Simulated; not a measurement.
**(CH2)10 chain with amine ends, between Au (111) faces with adatoms**

Where do the molecule's levels lie against the Fermi level, and what passes?

Program: an electronic-structure code. Level of theory: DFT PBE, plane waves, PAW; relaxation of a junction, electrodes held but for their tips, in the first sound run; inputs show where later runs differ. Results are calculated unless marked as measured.

**1. The starting structure**

The cell holds 83 atoms: 47 Au, 2 N, 10 C and 24 H. Its edges and angles: a = 8.825 Å, b = 8.825 Å, c = 31.470 Å, α = 90.0°, β = 90.0°, γ = 60.0°. Electrodes: Au (111) 3x3 face with an adatom; the apex atoms were set 17.395 Å apart; the free molecule is NCCCCCCCCCCN. Regions: lower lead, 28 atoms (28 Au); bridge, 36 atoms (2 N, 10 C and 24 H); upper lead, 19 atoms (19 Au). The structure is stacked along c, and the current runs across the ab planes.

**2. Relaxation of the scattering region**

The bridge and the electrodes' tips relax, while 45 atoms stay at the lead's spacing, so that the ends still repeat as a lead. A lower cutoff serves here, since only the geometry is wanted.

input.yaml

```yaml
crystal:
  lattice:
    - [8.8246926292, 0.0, 0.0]
    - [4.4123463146, 7.6424079975, 0.0]
    - [0.0, 0.0, 31.4697153182]
  atoms:
    - { symbol: Au, position: [0.833333333, 0.833333333, 0.0] }
    - { symbol: Au, position: [0.833333333, 0.166666667, 0.0] }
    - { symbol: Au, position: [0.833333333, 0.5, 0.0] }
    - { symbol: Au, position: [0.166666667, 0.833333333, 0.0] }
    - { symbol: Au, position: [0.166666667, 0.166666667, 0.0] }
    - { symbol: Au, position: [0.166666667, 0.5, 0.0] }
    - { symbol: Au, position: [0.5, 0.833333333, 0.0] }
    - { symbol: Au, position: [0.5, 0.166666667, 0.0] }
    - { symbol: Au, position: [0.5, 0.5, 0.0] }
    - { symbol: Au, position: [0.944444444, 0.944444444, 0.076320268] }
    - { symbol: Au, position: [0.944444444, 0.277777778, 0.076320268] }
    - { symbol: Au, position: [0.944444444, 0.611111111, 0.076320268] }
    - { symbol: Au, position: [0.277777778, 0.944444444, 0.076320268] }
    - { symbol: Au, position: [0.277777778, 0.277777778, 0.076320268] }
    - { symbol: Au, position: [0.277777778, 0.611111111, 0.076320268] }
    - { symbol: Au, position: [0.611111111, 0.944444444, 0.076320268] }
    - { symbol: Au, position: [0.611111111, 0.277777778, 0.076320268] }
    - { symbol: Au, position: [0.611111111, 0.611111111, 0.076320268] }
    - { symbol: Au, position: [0.055555556, 0.055555556, 0.152640537] }
    - { symbol: Au, position: [0.055555556, 0.388888889, 0.152640537] }
    - { symbol: Au, position: [0.055555556, 0.722222222, 0.152640537] }
    - { symbol: Au, position: [0.388888889, 0.055555556, 0.152640537] }
    - { symbol: Au, position: [0.388888889, 0.388888889, 0.152640537] }
    - { symbol: Au, position: [0.388888889, 0.722222222, 0.152640537] }
    - { symbol: Au, position: [0.722222222, 0.055555556, 0.152640537] }
    - { symbol: Au, position: [0.722222222, 0.388888889, 0.152640537] }
    - { symbol: Au, position: [0.722222222, 0.722222222, 0.152640537] }
    - { symbol: Au, position: [0.5, 0.5, 0.223618386] }
    - { symbol: "N", position: [0.37054759, 0.500000677, 0.283916592] }
    - { symbol: C, position: [0.478376525, 0.50000044, 0.319051533] }
    - { symbol: C, position: [0.396506514, 0.500000847, 0.361850054] }
    - { symbol: C, position: [0.509370586, 0.500000558, 0.398761953] }
    - { symbol: C, position: [0.427878389, 0.500000697, 0.441661363] }
    - { symbol: C, position: [0.540741701, 0.500000957, 0.478550506] }
    - { symbol: C, position: [0.459257525, 0.500000514, 0.52144949] }
    - { symbol: C, position: [0.572120825, 0.500000792, 0.558338637] }
    - { symbol: C, position: [0.490629043, 0.500000097, 0.601238044] }
    - { symbol: C, position: [0.603492736, 0.500000535, 0.638149943] }
    - { symbol: C, position: [0.521623185, 0.500000027, 0.680948464] }
    - { symbol: "N", position: [0.629451765, 0.500000526, 0.7160834] }
    - { symbol: H, position: [0.354647997, 0.393559813, 0.286284484] }
    - { symbol: H, position: [0.248207444, 0.606442029, 0.286284438] }
    - { symbol: H, position: [0.609006461, 0.384538229, 0.316332691] }
    - { symbol: H, position: [0.493545049, 0.615462169, 0.316332646] }
    - { symbol: H, position: [0.265369561, 0.615502085, 0.364211124] }
    - { symbol: H, position: [0.380869913, 0.384500145, 0.364211164] }
    - { symbol: H, position: [0.64046433, 0.384516566, 0.396495494] }
    - { symbol: H, position: [0.524980944, 0.615484188, 0.396495497] }
    - { symbol: H, position: [0.412263911, 0.384522419, 0.443929871] }
    - { symbol: H, position: [0.296785541, 0.615478874, 0.443929819] }
    - { symbol: H, position: [0.556356851, 0.615479253, 0.476282113] }
    - { symbol: H, position: [0.671835496, 0.384523212, 0.476282067] }
    - { symbol: H, position: [0.443642376, 0.384522207, 0.52371788] }
    - { symbol: H, position: [0.328163707, 0.615478267, 0.523717928] }
    - { symbol: H, position: [0.58773481, 0.615479385, 0.556070201] }
    - { symbol: H, position: [0.703213868, 0.384522928, 0.556070109] }
    - { symbol: H, position: [0.359534918, 0.615483446, 0.603504537] }
    - { symbol: H, position: [0.475019691, 0.384515882, 0.60350446] }
    - { symbol: H, position: [0.734630089, 0.384499942, 0.635788833] }
    - { symbol: H, position: [0.619128295, 0.615501853, 0.635788872] }
    - { symbol: H, position: [0.390992835, 0.6154616, 0.683667343] }
    - { symbol: H, position: [0.506455704, 0.38453768, 0.683667316] }
    - { symbol: H, position: [0.645350457, 0.606441921, 0.713715525] }
    - { symbol: H, position: [0.75179225, 0.393559733, 0.713715527] }
    - { symbol: Au, position: [0.5, 0.5, 0.776381614] }
    - { symbol: Au, position: [0.277777778, 0.277777778, 0.847359463] }
    - { symbol: Au, position: [0.277777778, 0.611111111, 0.847359463] }
    - { symbol: Au, position: [0.277777778, 0.944444444, 0.847359463] }
    - { symbol: Au, position: [0.611111111, 0.277777778, 0.847359463] }
    - { symbol: Au, position: [0.611111111, 0.611111111, 0.847359463] }
    - { symbol: Au, position: [0.611111111, 0.944444444, 0.847359463] }
    - { symbol: Au, position: [0.944444444, 0.277777778, 0.847359463] }
    - { symbol: Au, position: [0.944444444, 0.611111111, 0.847359463] }
    - { symbol: Au, position: [0.944444444, 0.944444444, 0.847359463] }
    - { symbol: Au, position: [0.388888889, 0.388888889, 0.923679732] }
    - { symbol: Au, position: [0.388888889, 0.722222222, 0.923679732] }
    - { symbol: Au, position: [0.388888889, 0.055555556, 0.923679732] }
    - { symbol: Au, position: [0.722222222, 0.388888889, 0.923679732] }
    - { symbol: Au, position: [0.722222222, 0.722222222, 0.923679732] }
    - { symbol: Au, position: [0.722222222, 0.055555556, 0.923679732] }
    - { symbol: Au, position: [0.055555556, 0.388888889, 0.923679732] }
    - { symbol: Au, position: [0.055555556, 0.722222222, 0.923679732] }
    - { symbol: Au, position: [0.055555556, 0.055555556, 0.923679732] }
kpoints:
  mp_grid: { grid: [2, 2, 1] }
scf:
  occupations: { method: fermi_dirac, width: 0.1 }
hamiltonian:
  xc: pbe
relax:
  constraints:
    - { sites: [0, 1, 2, 3, 4, 5, 6, 7, 8, 9, 10, 11, 12, 13, 14, 15, 16, 17, 18, 19, 20, 21, 22, 23, 24, 25, 26, 65, 66, 67, 68, 69, 70, 71, 72, 73, 74, 75, 76, 77, 78, 79, 80, 81, 82] }
  f_tol: 0.06
  max_steps: 35
basis:
  ecutwfc: "350 eV"
```

Run with:

```
$ dft run input.yaml --threads 16 --pin off --max-ram 32768MiB --backend cpu --events-out ev --progress --plain --runs-dir out
```

Numbers of over 12 decimals in the logs are rounded to 6 here.

Output:

```text
Warning: the atoms were moved onto the symmetric positions of the space group found under crystal.symmetry.tolerance 1.0e-5 (fractional; no operation is sought that the atoms, as they stand in a round, miss by more than twice it, and no atom is moved by as much as it), and the run uses the moved positions. Before a round's move an operation carried an atom to 1.34e-5 Å from where it should land, the largest such dist [...]
Warning: basis.ecutwfc = 350 eV is below the records' recommended 420 eV, and the density's cutoff is lower with it unless basis.ecutrho_ratio is high enough to keep the records' density cutoff: compare with a run at a higher cutoff
Engine: dft, aarch64-unknown-linux-gnu
Pseudopotentials: kind: paw
Pseudopotential: Au, paw, valence charge 19, recommended cutoff 420 eV (normal), Au.paw
Pseudopotential: N, paw, valence charge 5, recommended cutoff 420 eV (normal), N.paw
Pseudopotential: C, paw, valence charge 4, recommended cutoff 420 eV (normal), C.paw
Pseudopotential: H, paw, valence charge 1, recommended cutoff 420 eV (normal), H.paw
Functional definition: PBE
  parameter kappa = 0.804
  parameter beta = 0.066725
  exchange = pbe_x(kappa = kappa, mu = beta*pi^2/3)
  correlation = pbe_c(beta = beta)
Crystal: 83 atoms, lattice volume = 2122.377 Å³
Basis set: ecut = 350 eV, 31639 PW (Γ), exchange–correlation on 108×108×400 points (8 copies of the dense FFT grid, shifted against one another)
Bands: 581, of which v1, the nominal top of the filled ones, is band 484 counted from 1 (483 counted from 0)
Symmetry: 2 space group operations
Space group: P-1 (ITA 2), of the structure as read, at distance tolerance 1.3e-4 Å
k-points: 4
Non-local potential: Au, projectors of the file, l = 0: 3, l = 1: 2, l = 2: 2, l = 3: 1
Non-local potential: N, projectors of the file, l = 0: 2, l = 1: 2, l = 2: 1
Non-local potential: C, projectors of the file, l = 0: 2, l = 1: 2, l = 2: 1
Non-local potential: H, projectors of the file, l = 0: 2, l = 1: 1
PAW form: soft (Blöchl's): semilocal exchange-correlation on the pseudo side does not see the compensation charge
PAW one-centre angular grid: Au, 590 points (default); XC on 64 Gauss nodes
PAW one-centre angular grid: N, 110 points (default); XC on 64 Gauss nodes
PAW one-centre angular grid: C, 110 points (default); XC on 64 Gauss nodes
PAW one-centre angular grid: H, 110 points (default); XC on 64 Gauss nodes
Initial density: superposition of atomic densities (neutral atoms: chi_scale 0, normalization atom), corrected by the library's trained network
Initial wavefunctions: pseudopotential atomic-orbital guess
Functional: x = pbe(κ = 0.804, μ = 0.219515), c = pbe(β = 0.066725)
SCF iter   1: F=—  HF=-621674.264805 eV  |F-HF|=—  |Δ(HF+E_count)|=         —  Δρ=3.16e-3  dr2=1.14e0  ethr=1.77e-3  ⟨swp⟩=5.5  Hψ=8418  notcnv=0  defer=222
preconditioner: auto → LDOS  [metal: Δε(μ)=0.023 eV  Ē_g=8.823 eV  σ=0.100 eV  W_gap=0.06  n_scr=484 (ndim 8)  ℏωp=19.6 eV  f_vac=0.474  D(μ)=33.81/eV (n_scr^D=190)  β→1.0]
SCF iter   2: F=—  HF=-621674.085101 eV  |F-HF|=—  |Δ(HF+E_count)|=   1.80e-1  Δρ=2.68e-3  dr2=2.41e-1  ethr=1.17e-4  ⟨swp⟩=2.0  Hψ=3977  notcnv=0  defer=268
SCF iter   3: F=—  HF=-621674.049148 eV  |F-HF|=—  |Δ(HF+E_count)|=   3.60e-2  Δρ=1.43e-3  dr2=1.17e-1  ethr=2.49e-5  ⟨swp⟩=2.2  Hψ=4019  notcnv=0  defer=251
SCF iter   4: F=—  HF=-621674.031069 eV  |F-HF|=—  |Δ(HF+E_count)|=   1.81e-2  Δρ=5.18e-4  dr2=2.65e-2  ethr=1.21e-5  ⟨swp⟩=2.0  Hψ=3233  notcnv=0  defer=251
SCF iter   5: F=—  HF=-621674.028533 eV  |F-HF|=—  |Δ(HF+E_count)|=   2.54e-3  Δρ=2.46e-4  dr2=4.51e-3  ethr=2.74e-6  ⟨swp⟩=2.0  Hψ=3284  notcnv=0  defer=251
SCF iter   6: F=—  HF=-621674.027759 eV  |F-HF|=—  |Δ(HF+E_count)|=   7.74e-4  Δρ=6.60e-5  dr2=4.33e-4  ethr=4.66e-7  ⟨swp⟩=3.0  Hψ=3115  notcnv=0  defer=251
SCF iter   7: F=-621674.027701 eV  HF=-621674.027730 eV  |F-HF|=2.96e-5  |Δ(HF+E_count)|=   2.90e-5  Δρ=2.47e-5  dr2=3.95e-5  ethr=9.31e-9  ⟨swp⟩=3.0  Hψ=7591  notcnv=0
SCF 1 converged in 7 iterations: F = -621674.027701 eV  dr2 = 3.95e-5
  greatest PAW one-centre occupation: 1.001 electrons in one spin orbital (limit 2), on the Au atom at site 66 (counted from 0), in its partial waves of l = 0
relax step   1: F+E_penalty+E_count = -621674.02770081 eV  Δ(F+E_penalty+E_count) = +0.000e0 eV  max|allowed force component| = 9.480e-1 eV/Å  Δτ_max = 0.0000 Å  (7 SCF iters, dr2 threshold 9.00e-5 eV, accepted)
Initial density: handed on by an earlier stage of this run
Initial wavefunctions: those handed on with the density
iter 1 solved again at ethr=4.02e-5 eV; its pass at ethr=3.10e-3 eV (dr2=3.89e-1 eV) is discarded
SCF iter   1: F=—  HF=-621674.213258 eV  |F-HF|=—  |Δ(HF+E_count)|=         —  Δρ=6.64e-3  dr2=3.90e-1  ethr=4.02e-5  ⟨swp⟩=2.0  Hψ=8535  notcnv=0  defer=241
preconditioner: auto → LDOS  [metal: Δε(μ)=0.023 eV  Ē_g=8.558 eV  σ=0.100 eV  W_gap=0.06  n_scr=484 (ndim 8)  ℏωp=19.6 eV  f_vac=0.474  D(μ)=32.44/eV (n_scr^D=178)  β→1.0]
SCF iter   2: F=—  HF=-621674.198688 eV  |F-HF|=—  |Δ(HF+E_count)|=   1.46e-2  Δρ=1.32e-3  dr2=5.30e-2  ethr=4.02e-5  ⟨swp⟩=3.0  Hψ=4153  notcnv=0  defer=241
SCF iter   3: F=—  HF=-621674.186204 eV  |F-HF|=—  |Δ(HF+E_count)|=   1.25e-2  Δρ=6.48e-4  dr2=1.37e-2  ethr=5.48e-6  ⟨swp⟩=3.0  Hψ=4413  notcnv=0  defer=252
SCF iter   4: F=—  HF=-621674.182325 eV  |F-HF|=—  |Δ(HF+E_count)|=   3.88e-3  Δρ=1.65e-4  dr2=7.92e-4  ethr=1.41e-6  ⟨swp⟩=2.0  Hψ=4420  notcnv=0  defer=249
SCF iter   5: F=—  HF=-621674.182111 eV  |F-HF|=—  |Δ(HF+E_count)|=   2.14e-4  Δρ=4.30e-5  dr2=1.10e-4  ethr=8.19e-8  ⟨swp⟩=3.0  Hψ=3565  notcnv=0  defer=249
SCF iter   6: F=-621674.182079 eV  HF=-621674.182097 eV  |F-HF|=1.79e-5  |Δ(HF+E_count)|=   1.37e-5  Δρ=1.85e-5  dr2=2.27e-5  ethr=5.81e-9  ⟨swp⟩=2.0  Hψ=7605  notcnv=0
SCF 2 converged in 6 iterations: F = -621674.182079 eV  dr2 = 2.27e-5
relax step   2: F+E_penalty+E_count = -621674.18207915 eV  Δ(F+E_penalty+E_count) = -1.544e-1 eV  max|allowed force component| = 9.275e-1 eV/Å  Δτ_max = 0.1916 Å  (6 SCF iters, dr2 threshold 5.62e-5 eV, accepted)
SCF iter   1: F=—  HF=-621674.279144 eV  |F-HF|=—  |Δ(HF+E_count)|=         —  Δρ=1.87e-3  dr2=3.59e-2  ethr=3.20e-5  ⟨swp⟩=3.0  Hψ=5188  notcnv=0  defer=259
preconditioner: auto → LDOS  [metal: Δε(μ)=0.020 eV  Ē_g=8.580 eV  σ=0.100 eV  W_gap=0.05  n_scr=484 (ndim 8)  ℏωp=19.6 eV  f_vac=0.474  D(μ)=32.32/eV (n_scr^D=178)  β→1.0]
SCF iter   2: F=—  HF=-621674.275514 eV  |F-HF|=—  |Δ(HF+E_count)|=   3.63e-3  Δρ=6.54e-4  dr2=1.30e-2  ethr=3.71e-6  ⟨swp⟩=3.0  Hψ=5052  notcnv=0  defer=256
[...]
atom  13  Au    -0.00986756    -0.09177820    -0.18027426
  atom  14  Au     0.07173881     0.05395115    -0.18726382
  atom  15  Au     0.01711860    -0.00733932    -0.30118045
  atom  16  Au     0.02522659    -0.02289815    -0.23036980
  atom  17  Au     0.00882978     0.00114595    -0.34155148
  atom  18  Au     0.00577309    -0.00087259    -0.36181318
  atom  19  Au     0.01441667    -0.03130341     0.13474416
  atom  20  Au     0.04092019    -0.00224991     0.14383513
  atom  21  Au    -0.09019872     0.05230885     0.18107446
  atom  22  Au    -0.00874792     0.01122898     0.16796626
  atom  23  Au    -0.45166348    -0.25203444    -0.04391758
  atom  24  Au     0.03456435     0.37524183     0.12147842
  atom  25  Au    -0.00410972    -0.09793845     0.18584137
  atom  26  Au     0.37438206    -0.13820217     0.15611002
  atom  27  Au     0.07876750     0.04991347     0.18151915
  atom  28  Au     0.01537956    -0.00226801    -0.02693717
  atom  29  N     -0.01110845     0.03237945    -0.03153230
  atom  30  C      0.02414470    -0.00239566    -0.01913580
  atom  31  C     -0.02715209     0.00869376     0.00507090
  atom  32  C      0.01376422     0.00162902    -0.00108988
  atom  33  C     -0.02257351     0.00222153    -0.00718096
  atom  34  C      0.01531464     0.00026449    -0.00096864
  atom  35  C     -0.01531464    -0.00026449     0.00096864
  atom  36  C      0.02257351    -0.00222153     0.00718096
  atom  37  C     -0.01376422    -0.00162902     0.00108988
  atom  38  C      0.02715209    -0.00869376    -0.00507090
  atom  39  C     -0.02414470     0.00239566     0.01913580
  atom  40  N      0.01110845    -0.03237945     0.03153230
[...]
atom  72  Au     0.09019872    -0.05230885    -0.18107446
  atom  73  Au    -0.04092019     0.00224991    -0.14383513
  atom  74  Au    -0.01441667     0.03130341    -0.13474416
  atom  75  Au    -0.00577309     0.00087259     0.36181318
  atom  76  Au    -0.00882978    -0.00114595     0.34155148
  atom  77  Au    -0.02522659     0.02289815     0.23036980
  atom  78  Au    -0.01711860     0.00733932     0.30118045
  atom  79  Au    -0.07173881    -0.05395115     0.18726382
  atom  80  Au     0.00986756     0.09177820     0.18027426
  atom  81  Au     0.02499838    -0.00860588     0.23733866
  atom  82  Au     0.10312291    -0.05882597     0.13494537
  atom  83  Au     0.01497668    -0.01252071     0.24174932
  max |Σ_I F_I| component: 2.78e-17 eV/Å
--- Relaxed structure (5 steps of the walk, 5 accepted, 0 SCFs on fresh bases) ---
  F+E_penalty+E_count = -621674.29079565 eV   max|allowed force component| = 4.792e-2 eV/Å
  atoms:
    - { symbol: Au, position: [0.833333, 0.833333, 1.9729867096066585e-17] }
    - { symbol: Au, position: [0.833333, 0.166667, 1.9729867096066585e-17] }
    - { symbol: Au, position: [0.833333, 0.5, 1.9729867096066585e-17] }
    - { symbol: Au, position: [0.166666667, 0.833333, 1.9729867096066585e-17] }
    - { symbol: Au, position: [0.166667, 0.166667, 1.9729867096066585e-17] }
    - { symbol: Au, position: [0.166667, 0.5, 1.9729867096066585e-17] }
    - { symbol: Au, position: [0.500000, 0.833333, 1.9729867096066585e-17] }
    - { symbol: Au, position: [0.5, 0.166667, 1.9729867096066585e-17] }
    - { symbol: Au, position: [0.5, 0.5, 1.9729867096066585e-17] }
    - { symbol: Au, position: [0.944444, 0.944444, 0.076320] }
    - { symbol: Au, position: [0.944444, 0.277778, 0.076320] }
    - { symbol: Au, position: [0.944444, 0.611111, 0.076320] }
    - { symbol: Au, position: [0.277778, 0.944444, 0.076320] }
    - { symbol: Au, position: [0.277778, 0.277778, 0.076320] }
    - { symbol: Au, position: [0.277777778, 0.611111, 0.076320] }
    - { symbol: Au, position: [0.611111111, 0.944444, 0.076320] }
    - { symbol: Au, position: [0.611111111, 0.277778, 0.076320] }
    - { symbol: Au, position: [0.611111111, 0.611111, 0.076320] }
    - { symbol: Au, position: [0.055556, 0.055556, 0.152641] }
    - { symbol: Au, position: [0.055556, 0.388889, 0.152641] }
    - { symbol: Au, position: [0.055556, 0.722222, 0.152641] }
    - { symbol: Au, position: [0.388888889, 0.055556, 0.152641] }
    - { symbol: Au, position: [0.388888889, 0.388889, 0.152641] }
    - { symbol: Au, position: [0.388888889, 0.722222, 0.152641] }
    - { symbol: Au, position: [0.722222, 0.055556, 0.152641] }
    - { symbol: Au, position: [0.722222, 0.388889, 0.152641] }
    - { symbol: Au, position: [0.722222, 0.722222, 0.152641] }
    - { symbol: Au, position: [0.514462, 0.489245, 0.220447] }
    - { symbol: N, position: [0.374851, 0.509425, 0.281024] }
    - { symbol: C, position: [0.473333, 0.506900, 0.319034] }
    - { symbol: C, position: [0.389870, 0.505285, 0.361141] }
    - { symbol: C, position: [0.500870, 0.503480, 0.398416] }
    - { symbol: C, position: [0.424508, 0.501701, 0.441626] }
    - { symbol: C, position: [0.537575, 0.500559, 0.478289] }
    - { symbol: C, position: [0.462425, 0.499441, 0.521711] }
    - { symbol: C, position: [0.575492, 0.498299, 0.558374] }
    - { symbol: C, position: [0.499130, 0.496520, 0.601584] }
    - { symbol: C, position: [0.610130, 0.494715, 0.638859] }
    - { symbol: C, position: [0.526667, 0.493100, 0.680966] }
    - { symbol: N, position: [0.625149, 0.490575, 0.718976] }
    - { symbol: H, position: [0.352410, 0.406267, 0.280515] }
    - { symbol: H, position: [0.255441, 0.621482, 0.279319] }
    - { symbol: H, position: [0.605013, 0.391219, 0.316522] }
    - { symbol: H, position: [0.490801, 0.621803, 0.317022] }
    - { symbol: H, position: [0.257448, 0.621010, 0.363225] }
    - { symbol: H, position: [0.373302, 0.389337, 0.362649] }
    - { symbol: H, position: [0.633418, 0.388234, 0.395682] }
    - { symbol: H, position: [0.518259, 0.618821, 0.396295] }
    - { symbol: H, position: [0.407585, 0.386110, 0.443973] }
    - { symbol: H, position: [0.291983, 0.616943, 0.444464] }
    - { symbol: H, position: [0.554827, 0.615930, 0.475761] }
    - { symbol: H, position: [0.670051, 0.385222, 0.475387] }
    - { symbol: H, position: [0.445173, 0.384070, 0.524239] }
    - { symbol: H, position: [0.329949, 0.614778, 0.524613] }
    - { symbol: H, position: [0.592415, 0.613890, 0.556027] }
    - { symbol: H, position: [0.708017, 0.383057, 0.555536] }
    - { symbol: H, position: [0.366582, 0.611766, 0.604318] }
    - { symbol: H, position: [0.481741, 0.381179, 0.603705] }
    - { symbol: H, position: [0.742552, 0.378990, 0.636775] }
    - { symbol: H, position: [0.626698, 0.610663, 0.637351] }
    - { symbol: H, position: [0.394987, 0.608781, 0.683478] }
    - { symbol: H, position: [0.509199, 0.378197, 0.682978] }
    - { symbol: H, position: [0.647590, 0.593733, 0.719485] }
    - { symbol: H, position: [0.744559, 0.378518, 0.720681] }
    - { symbol: Au, position: [0.485538, 0.510755, 0.779553] }
    - { symbol: Au, position: [0.277778, 0.277778, 0.847359463] }
    - { symbol: Au, position: [0.277777778, 0.611111, 0.847359463] }
    - { symbol: Au, position: [0.277778, 0.944444, 0.847359463] }
    - { symbol: Au, position: [0.611111111, 0.277778, 0.847359463] }
    - { symbol: Au, position: [0.611111111, 0.611111, 0.847359463] }
    - { symbol: Au, position: [0.611111111, 0.944444, 0.847359463] }
    - { symbol: Au, position: [0.944444, 0.277778, 0.847359463] }
    - { symbol: Au, position: [0.944444, 0.611111, 0.847359463] }
    - { symbol: Au, position: [0.944444, 0.944444, 0.847359463] }
    - { symbol: Au, position: [0.388888889, 0.388889, 0.923679732] }
    - { symbol: Au, position: [0.388888889, 0.722222, 0.923679732] }
    - { symbol: Au, position: [0.388888889, 0.055556, 0.923679732] }
    - { symbol: Au, position: [0.722222, 0.388889, 0.923679732] }
    - { symbol: Au, position: [0.722222, 0.722222, 0.923679732] }
    - { symbol: Au, position: [0.722222, 0.055556, 0.923679732] }
    - { symbol: Au, position: [0.055556, 0.388889, 0.923679732] }
    - { symbol: Au, position: [0.055556, 0.722222, 0.923679732] }
    - { symbol: Au, position: [0.055556, 0.055556, 0.923679732] }
[key lines of the parts left out:]
SCF converged after 7 iterations
Free energy (F): -621674.290796 eV
Fermi energy:    6.542917 eV
```

Run time: 3.6 min. Hardware: 16 threads of Arm Neoverse N1, shared host; peak memory 14 GiB.

This run has no spin polarisation although its electron count is odd.

[end of part 1 of 3]

[Logs are printed without paths, hosts, clocks, repeated set-up lines and the standing remarks that a program may print on its own settings, such as how far it seeks lower states.]

[Hosts, paths, dates, database ids (printed as entryN), source tags and the programs' standing remarks are cut or masked in the printed files.]
